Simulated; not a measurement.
# Calculated records

Si(111) with SiCl3 on 25 % of the top atoms and H on the rest: bands and core levels. The cell holds 35 atoms: 3 Cl, 25 Si and 7 H. Its edges and angles: a = 7.679 Å, b = 7.679 Å, c = 25.368 Å, α = 90.0°, β = 90.0°, γ = 60.0°. It derives from Si. How the cell was made: terminated face; group: SiCl3; share of top atoms: 0.25; rest: H; oxygen in back bonds: 0; lower face: H.; then relaxed. Regions: ad, 7 atoms (1 Si, 3 Cl and 3 H); L1, 4 atoms (4 Si); L2, 4 atoms (4 Si); L3, 4 atoms (4 Si); mid, 4 atoms (4 Si); rest, 12 atoms (8 Si and 4 H). Vacuum lies along c. The calculation used DFT, PBE, plane-wave PAW, default files, scalar-relativistic, with cutoff 420 eV, 3×3×1 k-mesh, Fermi-Dirac occupations, smearing width 0.02 eV, photon energies (21.2, 40.8, 600, 1486.7, 9251.7) eV, gaussian fwhm 0.1 eV, lorentzian fwhm at zero 0.05 eV, sample temperature 300 K, light unpolarised, analyser angle 90 deg from the beam (unpolarised) or the polarisation (linear), emission gaussian fwhm 0.2 eV, emission angle 60 deg from the normal, DOS method Gaussian, spectral half width 0.15 eV, supercell matrix ([2, 0, 0], [0, 2, 0], [0, 0, 1]), paw, dipole on, PAW set soft 2 in one of its runs. The ionisation potential is 5.41 eV (upper face; lower face 4.69 eV) and the electron affinity (Kohn–Sham) is 4.27 eV (slab's lowest empty level against the upper vacuum). The Si core shifts among the listed atoms, from the last listed one are +0.00 to +2.70 eV. It took 3 runs, 7.8 min in all on 4 threads of Arm Neoverse V2, shared host (the runs of this entry). The valence top of Si(111) with SiCl3 on 25 % of the top atoms and H on the rest lies 5.41 eV (upper face; lower face 4.69 eV) below the vacuum and the lowest empty level 4.27 eV below the vacuum of the upper face. Only the strongest levels a point were stored, too few to count surface states. The program's warnings: xc potential rough in thin density. The affinity uses the Kohn–Sham gap, which is too small, so the true affinity is lower and the true ionisation potential usually higher.

[Hosts, paths, dates, database ids (printed as entryN), source tags and the programs' standing remarks are cut or masked in the printed files.]

[Maps of the electrostatic potential energy from the program leave out the sawtooth potential of an applied field or a dipole correction, so their vacuum need not be flat; work functions include it.]
